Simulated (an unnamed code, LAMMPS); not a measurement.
# Rapidly quenched Al54Cu46 (at. %) (111 atoms): a short ab initio trajectory, part 2 of 2

How do the atoms of rapidly quenched Al54Cu46 (at. %) (111 atoms) move, and what local order do they keep?

unnamed code; Kohn-Sham DFT, PBE, PAW (set soft_2), plane waves.

The cell: 60 Al and 51 Cu. The quench rate of 500 K/ps is orders of magnitude faster than experiment. The network of bonds at the start is that of the classical potential that made the cell.

So far. Step 3 (Dynamics at 300 K): Mean square displacement from the first frame to the last: Al 0.15 Å², Cu 0.12 Å².

## 3. Dynamics at 300 K (continued)

Mean square displacement against time lag:

| time lag (fs) | Al (Å²) | Cu (Å²) |
| --- | --- | --- |
| 2.0 | 1.0e-4 | 4.6e-5 |
| 6.0 | 9.0e-4 | 4.1e-4 |
| 10.0 | 0.00247 | 0.00113 |
| 14.0 | 0.00476 | 0.00219 |
| 18.0 | 0.00771 | 0.00359 |
| 22.0 | 0.0112 | 0.00530 |
| 26.0 | 0.0152 | 0.00730 |
| 30.0 | 0.0196 | 0.00957 |
| 34.0 | 0.0243 | 0.0121 |
| 38.0 | 0.0292 | 0.0148 |
| 42.0 | 0.0341 | 0.0178 |
| 46.0 | 0.0390 | 0.0209 |
| 50.0 | 0.0438 | 0.0241 |
| 54.0 | 0.0485 | 0.0275 |
| 58.0 | 0.0529 | 0.0310 |
| 62.0 | 0.0570 | 0.0346 |
| 66.0 | 0.0608 | 0.0382 |
| 70.0 | 0.0643 | 0.0419 |
| 74.0 | 0.0674 | 0.0456 |
| 78.0 | 0.0702 | 0.0493 |
| 82.0 | 0.0726 | 0.0531 |
| 86.0 | 0.0749 | 0.0568 |
| 90.0 | 0.0768 | 0.0604 |
| 94.0 | 0.0787 | 0.0640 |
| 98.0 | 0.0804 | 0.0676 |

Over the second half of 196 fs the temperature averages 301 K, rising from about 264 to 321 K (means over the first and last quarter of that half). The conserved energy stays within 0.020 meV/atom, peak to peak. From first frame to last Al has the largest mean square displacement, 0.15 Å² at the end; the farthest move is 0.87 Å. The count of bonds goes from 695 in the first frame to 667 in the last, by one set of cutoffs: 50 pairs passed out of them and 22 came within. The run spans 0.20 ps, too short for its means to be equilibrium values.

## 4. Distances and neighbours late in the run

The g(r) is a mean over the second half; what follows it is taken at the last frame.

Density 4.99 g/cm³, 14.58 Å³ an atom.

Mean of 14 frames. Pair distribution functions g(r), in bins of 0.1 Å:

| r (Å) | total | Al-Al | Al-Cu | Cu-Cu |
| --- | --- | --- | --- | --- |
| 2.15 | 0.00 | 0.00 | 0.00 | 0.00 |
| 2.25 | 0.04 | 0.00 | 0.06 | 0.05 |
| 2.35 | 0.49 | 0.00 | 0.79 | 0.44 |
| 2.45 | 2.08 | 0.03 | 3.03 | 2.68 |
| 2.55 | 3.45 | 0.90 | 4.72 | 3.99 |
| 2.65 | 3.45 | 2.68 | 3.96 | 3.31 |
| 2.75 | 3.16 | 3.72 | 3.22 | 2.28 |
| 2.85 | 2.19 | 3.69 | 1.74 | 1.18 |
| 2.95 | 1.46 | 2.53 | 1.16 | 0.69 |
| 3.05 | 0.80 | 1.43 | 0.58 | 0.46 |
| 3.15 | 0.55 | 0.81 | 0.51 | 0.28 |
| 3.25 | 0.48 | 0.61 | 0.49 | 0.25 |
| 3.35 | 0.43 | 0.55 | 0.37 | 0.41 |
| 3.45 | 0.40 | 0.45 | 0.38 | 0.39 |
| 3.55 | 0.46 | 0.51 | 0.48 | 0.35 |
| 3.65 | 0.41 | 0.40 | 0.38 | 0.49 |
| 3.75 | 0.45 | 0.27 | 0.50 | 0.56 |
| 3.85 | 0.56 | 0.35 | 0.63 | 0.66 |
| 3.95 | 0.62 | 0.64 | 0.67 | 0.49 |
| 4.05 | 0.69 | 0.78 | 0.63 | 0.69 |
| 4.15 | 0.80 | 0.55 | 0.88 | 0.97 |
| 4.25 | 0.95 | 0.51 | 1.02 | 1.37 |
| 4.35 | 1.11 | 0.80 | 1.22 | 1.27 |
| 4.45 | 1.39 | 1.11 | 1.52 | 1.48 |
| 4.55 | 1.29 | 1.24 | 1.41 | 1.10 |
| 4.65 | 1.37 | 1.23 | 1.53 | 1.21 |
| 4.75 | 1.33 | 1.38 | 1.28 | 1.38 |
| 4.85 | 1.36 | 1.45 | 1.28 | 1.39 |
| 4.95 | 1.29 | 1.31 | 1.22 | 1.42 |
| 5.05 | 1.20 | 1.44 | 1.12 | 1.04 |
| 5.15 | 1.19 | 1.39 | 1.10 | 1.15 |
| 5.25 | 1.15 | 1.33 | 0.99 | 1.25 |
| 5.35 | 1.14 | 1.22 | 1.15 | 1.00 |
| 5.45 | 1.09 | 1.20 | 1.07 | 0.98 |
| 5.55 | 0.78 | 0.96 | 0.74 | 0.61 |
| 5.65 | 0.77 | 0.98 | 0.70 | 0.65 |
| 5.75 | 0.73 | 0.78 | 0.71 | 0.74 |
| 5.85 | 0.64 | 0.55 | 0.67 | 0.69 |

Neighbours by pair of elements; one cutoff, the widest of the pairs' first minima of g(r), serves all pairs of this metal (cutoffs were set anew for this text, so counts can differ from the run's own analysis):

| pair A-B | cutoff (Å) | bonds | mean length (Å) | spread (Å) | shortest (Å) | B about A | A about B |
| --- | --- | --- | --- | --- | --- | --- | --- |
| Al-Al | 3.43 | 196 | 2.89 | 0.204 | 2.51 | 6.53 | 6.53 |
| Al-Cu | 3.43 | 354 | 2.72 | 0.238 | 2.28 | 5.9 | 6.94 |
| Cu-Cu | 3.43 | 117 | 2.71 | 0.255 | 2.39 | 4.59 | 4.59 |

How many atoms have how many bonded neighbours:

| element | mean | 9 | 10 | 11 | 12 | 13 | 14 |
| --- | --- | --- | --- | --- | --- | --- | --- |
| Al | 12.4 | 0 | 1 | 11 | 19 | 19 | 10 |
| Cu | 11.5 | 1 | 3 | 21 | 20 | 6 | 0 |

Bond length by coordination (bonds to H left out):

| element | coordination | atoms | mean bond length (Å) |
| --- | --- | --- | --- |
| Al | 10 | 1 | 2.72 |
| Al | 11 | 11 | 2.77 |
| Al | 12 | 19 | 2.77 |
| Al | 13 | 19 | 2.82 |
| Al | 14 | 10 | 2.87 |
| Cu | 9 | 1 | 2.63 |
| Cu | 10 | 3 | 2.62 |
| Cu | 11 | 21 | 2.69 |
| Cu | 12 | 20 | 2.74 |
| Cu | 13 | 6 | 2.79 |

For some of the pairs, g(r) has its first main peak near 2.8 Å (Al-Al), 2.6 Å (Al-Cu) and 2.6 Å (Cu-Cu). Counting bonds as in the table, 32 % of Al atoms have 12 and as many 13 and 41 % of Cu atoms have 11 bonded neighbours.

## 5. Single point at the last frame

The last frame is solved again with fuller output, to read the electronic structure of a thermally displaced geometry.

input.yaml reads:

```yaml
crystal:
  lattice:
    - [11.73944, 0.0, 0.0]
    - [0.0, 11.73944, 0.0]
    - [0.0, 0.0, 11.73944]
  atoms:
    - { symbol: Al, position: [0.97728, 0.49609, 0.80301] }
    - { symbol: Al, position: [0.34397, 0.80898, 0.81048] }
    - { symbol: Al, position: [0.03556, 0.71675, 0.46487] }
    - { symbol: Al, position: [0.16987, 0.21052, 0.06304] }
    - { symbol: Al, position: [0.21588, 0.18948, 0.65827] }
    - { symbol: Al, position: [0.61125, 0.80257, 0.57039] }
    - { symbol: Al, position: [0.75378, 0.67257, 0.00123] }
    - { symbol: Al, position: [0.59369, 0.71076, 0.17547] }
    - { symbol: Al, position: [0.35368, 0.92822, 0.29944] }
    - { symbol: Al, position: [0.60151, 0.0451, 0.60946] }
    - { symbol: Al, position: [0.89188, 0.92306, 0.94867] }
    - { symbol: Al, position: [0.05985, 0.38328, 0.59107] }
    - { symbol: Al, position: [0.48189, 0.7629, 0.39154] }
    - { symbol: Al, position: [0.75911, 0.8113, 0.77763] }
    - { symbol: Al, position: [0.0712, 0.00239, 0.18487] }
    - { symbol: Al, position: [0.43926, 0.21546, 0.62389] }
    - { symbol: Al, position: [0.04674, 0.61507, 0.24848] }
    - { symbol: Al, position: [0.69217, 0.12892, 0.27719] }
    - { symbol: Al, position: [0.77112, 0.91473, 0.19318] }
    - { symbol: Al, position: [0.30442, 0.38477, 0.54197] }
    - { symbol: Al, position: [0.22026, 0.50401, 0.36576] }
    - { symbol: Al, position: [0.83372, 0.78972, 0.54318] }
    - { symbol: Al, position: [0.1417, 0.39146, 0.18633] }
    - { symbol: Al, position: [0.51518, 0.91056, 0.12908] }
    - { symbol: Al, position: [0.00922, 0.23452, 0.2461] }
    - { symbol: Al, position: [0.81587, 0.66694, 0.21549] }
    - { symbol: Al, position: [0.68369, 0.49793, 0.14287] }
    - { symbol: Al, position: [0.57854, 0.32261, 0.98918] }
    - { symbol: Al, position: [0.25838, 0.07072, 0.86122] }
    - { symbol: Al, position: [0.12997, 0.87023, 0.99403] }
    - { symbol: Al, position: [0.7715, 0.58932, 0.78721] }
    - { symbol: Al, position: [0.66457, 0.53716, 0.58749] }
    - { symbol: Al, position: [0.14712, 0.80334, 0.6813] }
    - { symbol: Al, position: [0.32922, 0.15122, 0.43317] }
    - { symbol: Al, position: [0.87526, 0.10585, 0.11512] }
    - { symbol: Al, position: [0.25456, 0.96825, 0.55289] }
    - { symbol: Al, position: [0.77712, 0.18101, 0.48798] }
    - { symbol: Al, position: [0.98275, 0.95248, 0.51337] }
    - { symbol: Al, position: [0.53112, 0.73224, 0.9296] }
    - { symbol: Al, position: [0.07339, 0.25371, 0.83691] }
    - { symbol: Al, position: [0.76542, 0.2005, 0.92438] }
    - { symbol: Al, position: [0.94418, 0.54303, 0.04712] }
    - { symbol: Al, position: [0.54615, 0.15605, 0.82783] }
    - { symbol: Al, position: [0.15907, 0.467, 0.96361] }
    - { symbol: Al, position: [0.36014, 0.36435, 0.08369] }
    - { symbol: Al, position: [0.44353, 0.12025, 0.22749] }
    - { symbol: Al, position: [0.74303, 0.36734, 0.34571] }
    - { symbol: Al, position: [0.94877, 0.32581, 0.04768] }
    - { symbol: Al, position: [0.60332, 0.09156, 0.03987] }
    - { symbol: Al, position: [0.83501, 0.38354, 0.58268] }
    - { symbol: Al, position: [0.2944, 0.01087, 0.08557] }
    - { symbol: Al, position: [0.6541, 0.38491, 0.77705] }
    - { symbol: Al, position: [0.62609, 0.5852, 0.36818] }
    - { symbol: Al, position: [0.43685, 0.52112, 0.27319] }
    - { symbol: Al, position: [0.82035, 0.99797, 0.64596] }
    - { symbol: Al, position: [0.26418, 0.73356, 0.3892] }
    - { symbol: Al, position: [0.97633, 0.17796, 0.6185] }
    - { symbol: Al, position: [0.41676, 0.46441, 0.85824] }
    - { symbol: Al, position: [0.95556, 0.71368, 0.86532] }
    - { symbol: Al, position: [0.16765, 0.58504, 0.58293] }
    - { symbol: Cu, position: [0.3243, 0.60783, 0.70865] }
    - { symbol: Cu, position: [0.00573, 0.49616, 0.42229] }
    - { symbol: Cu, position: [0.55151, 0.86149, 0.75728] }
    - { symbol: Cu, position: [0.47221, 0.57951, 0.06497] }
    - { symbol: Cu, position: [0.23427, 0.12901, 0.24753] }
    - { symbol: Cu, position: [0.69854, 0.77702, 0.36837] }
    - { symbol: Cu, position: [0.08795, 0.01754, 0.73693] }
    - { symbol: Cu, position: [0.69653, 0.0055, 0.8203] }
    - { symbol: Cu, position: [0.78966, 0.42199, 0.94072] }
    - { symbol: Cu, position: [0.4122, 0.16805, 0.9863] }
    - { symbol: Cu, position: [0.89966, 0.45964, 0.23346] }
    - { symbol: Cu, position: [0.55569, 0.19128, 0.42419] }
    - { symbol: Cu, position: [0.82288, 0.59287, 0.43931] }
    - { symbol: Cu, position: [0.6315, 0.30579, 0.58333] }
    - { symbol: Cu, position: [0.37697, 0.79226, 0.58895] }
    - { symbol: Cu, position: [0.92978, 0.07363, 0.33768] }
    - { symbol: Cu, position: [0.46504, 0.44602, 0.64471] }
    - { symbol: Cu, position: [0.94623, 0.84344, 0.70357] }
    [... 27 atom lines left out ...]
    - { symbol: Cu, position: [0.75199, 0.97294, 0.43338] }
    - { symbol: Cu, position: [0.44873, 0.98218, 0.49146] }
    - { symbol: Cu, position: [0.6136, 0.53869, 0.92158] }
    - { symbol: Cu, position: [0.34167, 0.31604, 0.28444] }
    - { symbol: Cu, position: [0.0523, 0.06361, 0.9692] }
    - { symbol: Cu, position: [0.88896, 0.30923, 0.77901] }
kpoints:
  mp_grid: { grid: [2, 2, 2] }
hamiltonian:
  xc: pbe
scf:
  occupations: { method: methfessel_paxton, width: 0.15 }
output:
  forces: true
  stress: true
  populations: intrinsic
  dos:
    method: { smearing: { sigma: 0.1 } }
    de: 0.1
    projected: { site_lists: { Al: [Al], Cu: [Cu] } }
  eigenvalues: true
  write_density: true
  write_potential: true
  volumetric_format: npy
```

Command:

```bash
$ dft run input.yaml --threads 32 --pin off --max-ram 143360MiB --backend cuda --events-out ev --progress --plain --runs-dir out
```

Numbers of over 12 decimals in the logs are rounded to 6 here.

Log:

```text
[...]
GPU FFT provider: cuFFT
GPU libraries: cuBLAS 13.8.1, cuFFT 12.4.0, cuSOLVER 12.3.2
[...]
Crystal: 111 atoms, lattice volume = 1617.864 Å³
Basis set: ecut = 420 eV, 31463 PW (Γ), exchange–correlation on 160×160×160 points (8 copies of the dense FFT grid, shifted against one another)
Bands: 690, of which v1, the nominal top of the filled ones, is band 575 counted from 1 (574 counted from 0)
Symmetry: 1 space group operations
[...]
k-points: 8
[...]
GPU buffer pool allocated for 512000 grid points (all kernels)
[...]
SCF iter   1: F=—  HF=-370135.887123 eV  |F-HF|=—  |Δ(HF+E_count)|=         —  Δρ=2.95e-3  dr2=3.68e-1  ethr=1.77e-3  ⟨swp⟩=6.2  Hψ=21875  notcnv=0  defer=59
[...]
SCF iter  11: F=-370135.873744 eV  HF=-370135.873744 eV  |F-HF|=4.38e-8  |Δ(HF+E_count)|=   8.99e-8  S|Δr|=    0.00e0  Δρ=1.62e-6  dr2=3.84e-8  ethr=8.70e-12  ⟨swp⟩=15.0  Hψ=48434  notcnv=0
SCF 1 converged in 11 iterations: F = -370135.873744 eV  dr2 = 3.84e-8
[...]
SCF converged after 11 iterations
[...]
Free energy (F): -370135.873744 eV
[...]
Internal energy: -370135.882882 eV  (E = F + TS)
E sigma→0 (E₀):  -370135.876028 eV
Entropy (-TS):   0.009138 eV (0.082 meV/atom)
Fermi energy:    11.218420 eV
Step filling:    the computed levels leave a gap of 0.0131 eV = 0.1 smearing widths at the electron count; against every level under it full and every level over it empty, smearing changes F+E_penalty+E_count by +9.570 meV and its σ→0 estimate by +7.286 meV
[...]
--- Forces (eV/Å), atoms counted from 1 ---
[... 111 lines of forces left out ...]
  max |Σ_I F_I| component: 2.01e-5 eV/Å
--- Stress (GPa, compression-positive) ---
        1.198881       0.017489       1.007256
        0.017489       0.676736      -0.638651
        1.007256      -0.638651      -0.143616
  P = ⅓ Tr σ = 0.5773 GPa (5.773 kbar)
--- Band table (eV; the first three rows and the last of 8) ---
--- intrinsic populations: 111 sites ---
  site symbol       q [e]
[... 111 lines, one an atom, left out ...]
  spilling = 0.000000 (of n_electrons = 1149.000000)
```

Wall time 4.7 s (1 × NVIDIA GB200 with 32 threads of Arm Neoverse V2, shared host); peak memory 4.6 GiB; 31 s of CPU time.

That memory is the host's; the program planned up to 48.7 GiB on the GPU.

Read from the output:

```
free energy                             : -370135.8737 eV
free energy per atom                    : -3334.5574 eV/atom
SCF cycles                              : 11
pressure                                : 0.5773 GPa
r.m.s. force component                  : 0.361 eV/Å
longest force                           : 1.476 eV/Å
Fermi energy                            : 11.22 eV
levels partly filled by over 2 per cent : 34
```

Neighbours are counted within 3.43 Å (Al-Al), 3.43 Å (Al-Cu), 3.43 Å (Cu-Cu), cutoffs set anew for this text.

Length of the force by element and coordination:

| element | coordination | atoms | mean length of the force (eV/Å) | spread | least | most |
| --- | --- | --- | --- | --- | --- | --- |
| Al | all | 60 | 0.588 | 0.268 | 0.164 | 1.21 |
| Al | 10 | 1 | 0.551 | - | 0.551 | 0.551 |
| Al | 11 | 11 | 0.551 | 0.302 | 0.226 | 1.12 |
| Al | 12 | 19 | 0.639 | 0.308 | 0.204 | 1.21 |
| Al | 13 | 19 | 0.563 | 0.220 | 0.164 | 0.871 |
| Al | 14 | 10 | 0.585 | 0.227 | 0.178 | 0.915 |
| Cu | all | 51 | 0.549 | 0.241 | 0.160 | 1.48 |
| Cu | 9 | 1 | 0.403 | - | 0.403 | 0.403 |
| Cu | 10 | 3 | 0.590 | 0.209 | 0.317 | 0.825 |
| Cu | 11 | 21 | 0.550 | 0.277 | 0.160 | 1.48 |
| Cu | 12 | 20 | 0.542 | 0.234 | 0.238 | 1.17 |
| Cu | 13 | 6 | 0.57 | 0.126 | 0.390 | 0.750 |

States in the cell by windows of 1 eV, zero at the Fermi level; some projections on atomic orbitals stand beside the total:

| from (eV) | to (eV) | total | Cu d | Al p | Al s | Cu s |
| --- | --- | --- | --- | --- | --- | --- |
| -18 | -11 | 0.0 | 0.0 | 0.0 | 0.0 | 0.0 |
| -11 | -10 | 5.6 | 0.0 | 1.1 | 2.5 | 1.9 |
| -10 | -9 | 13.0 | 0.1 | 4.7 | 5.1 | 3.1 |
| -9 | -8 | 17.4 | 0.5 | 7.7 | 5.9 | 3.2 |
| -8 | -7 | 21.8 | 1.4 | 10.2 | 6.7 | 3.4 |
| -7 | -6 | 28.7 | 4.6 | 12.6 | 7.7 | 3.6 |
| -6 | -5 | 44.1 | 17.3 | 14.3 | 7.7 | 4.4 |
| -5 | -4 | 158.4 | 127.6 | 19.9 | 4.8 | 5.0 |
| -4 | -3 | 254.5 | 231.2 | 16.1 | 3.1 | 2.6 |
| -3 | -2 | 119.1 | 93.4 | 17.2 | 4.5 | 2.8 |
| -2 | -1 | 41.1 | 13.6 | 17.9 | 5.1 | 3.0 |
| -1 | 0 | 37.6 | 6.3 | 18.1 | 6.9 | 3.7 |
| 0 | 1 | 38.1 | 4.0 | 18.2 | 7.8 | 4.5 |
| 1 | 2 | 42.4 | 2.9 | 19.4 | 8.7 | 5.9 |
| 2 | 3 | 37.9 | 1.8 | 17.3 | 6.8 | 5.4 |

The stored curve holds about 741 of the 1149 electrons; the rest, give or take the few that broadening carries across the Fermi level, lie in deeper levels below its range.

Not all projections were asked for or kept, so they needn't add up to the total.

The levels nearest the highest filled one (over half full), pooled over k-points and spins:

| level less the highest filled one (eV) | occupation |
| --- | --- |
| -0.043 | 1.49 |
| -0.0273 | 1.33 |
| -0.0269 | 1.32 |
| -0.0064 | 1.10 |
| -1.0e-4 | 1.03 |
| 0 | 1.02 |
| 0.0131 | 0.877 |
| 0.0322 | 0.668 |
| 0.0364 | 0.625 |
| 0.0374 | 0.614 |
| 0.0469 | 0.519 |
| 0.0484 | 0.505 |

Within 0.4 eV of the Fermi level the largest share is Al p (52 % of the projected weight).

Local excerpt of 14 atoms (numbers count through the whole input) about Cu95, which has 13 bonded neighbours where the commonest count for Cu is 11; x, y, z are measured from there.

| atom | x | y | z | distance (Å) | bonds | Fx | Fy | Fz (eV/Å) |
| --- | --- | --- | --- | --- | --- | --- | --- | --- |
| Cu95 | 0.00 | 0.00 | 0.00 | 0.00 | 13 | -0.08 | 0.32 | -0.50 |
| Al3 | 1.42 | -1.26 | 1.51 | 2.42 | 12 | 0.23 | 0.09 | -0.19 |
| Al26 | -1.16 | -1.84 | -1.42 | 2.60 | 12 | -0.01 | -0.18 | 1.00 |
| Al19 | -1.68 | 1.06 | -1.68 | 2.61 | 14 | -0.11 | -0.08 | 0.11 |
| Cu66 | -2.54 | -0.55 | 0.38 | 2.62 | 11 | 0.16 | 0.14 | -0.16 |
| Al22 | -0.95 | -0.40 | 2.43 | 2.64 | 11 | -0.61 | -0.87 | -0.36 |
| Cu85 | 2.45 | 0.91 | 0.38 | 2.64 | 11 | 0.40 | -0.16 | -0.13 |
| Al38 | 0.80 | 1.51 | 2.08 | 2.69 | 13 | 0.78 | 0.10 | -0.23 |
| Cu106 | -1.91 | 1.75 | 1.14 | 2.83 | 12 | 0.39 | -0.01 | 0.21 |
| Cu79 | 0.34 | -0.50 | -2.79 | 2.86 | 12 | 0.48 | -0.29 | 0.04 |
| Cu76 | 0.18 | 2.93 | 0.01 | 2.93 | 12 | -0.66 | -0.57 | -0.05 |
| Al17 | 1.55 | -2.45 | -1.03 | 3.08 | 13 | 0.28 | 0.61 | -0.39 |
| Cu73 | -1.08 | -2.71 | 1.21 | 3.16 | 12 | -0.20 | 0.07 | -0.24 |
| Al15 | 1.84 | 2.09 | -1.78 | 3.31 | 13 | -0.04 | -0.35 | 0.00 |

The column of bonds counts only the pairs Al-Al within 3.43 Å, Al-Cu within 3.43 Å, Cu-Cu within 3.43 Å; other neighbours, such as metal atoms beside each other in a compound, aren't counted, and periodic images can show an atom twice.

## 6. Results

- mean temperature, second half: 300.9 K
- temperature swing, second half: 24.83 K
- slope of the conserved energy against time, by least squares: -0.0195 meV/atom/ps
- free energy per atom: -3334.5574 eV/atom
- pressure: 0.5773 GPa
- r.m.s. force component: 0.361 eV/Å
- wall time of the 2 DFT runs: 38 s

In words: Over the second half of 196 fs the temperature averages 301 K, rising from about 264 to 321 K (means over the first and last quarter of that half). The conserved energy stays within 0.020 meV/atom, peak to peak. The count of bonds goes from 695 in the first frame to 667 in the last, by one set of cutoffs: 50 pairs passed out of them and 22 came within. The run spans 0.20 ps, too short for its means to be equilibrium values. Counting bonds as in the table, 32 % of Al atoms have 12 and as many 13 and 41 % of Cu atoms have 11 bonded neighbours. 34 levels are partly filled, by over 2 % (on the run's k-points), as in a metal.

Caveats: The network of bonds at the start is that of the classical potential that made the cell; in DFT 50 of its 695 bonded pairs passed out of the cutoffs and 22 came within them. The dynamics ran on a 1×1×1 mesh and the single point on 2×2×2, so their forces and energies differ by that too. The pressure of a single frame lacks the kinetic term, about 0.29 GPa here.

[Logs are printed without paths, hosts, clocks, repeated set-up lines and the standing remarks that a program may print on its own settings, such as how far it seeks lower states.]

[Hosts, paths, dates, database ids (printed as entryN), source tags and the programs' standing remarks are cut or masked in the printed files.]
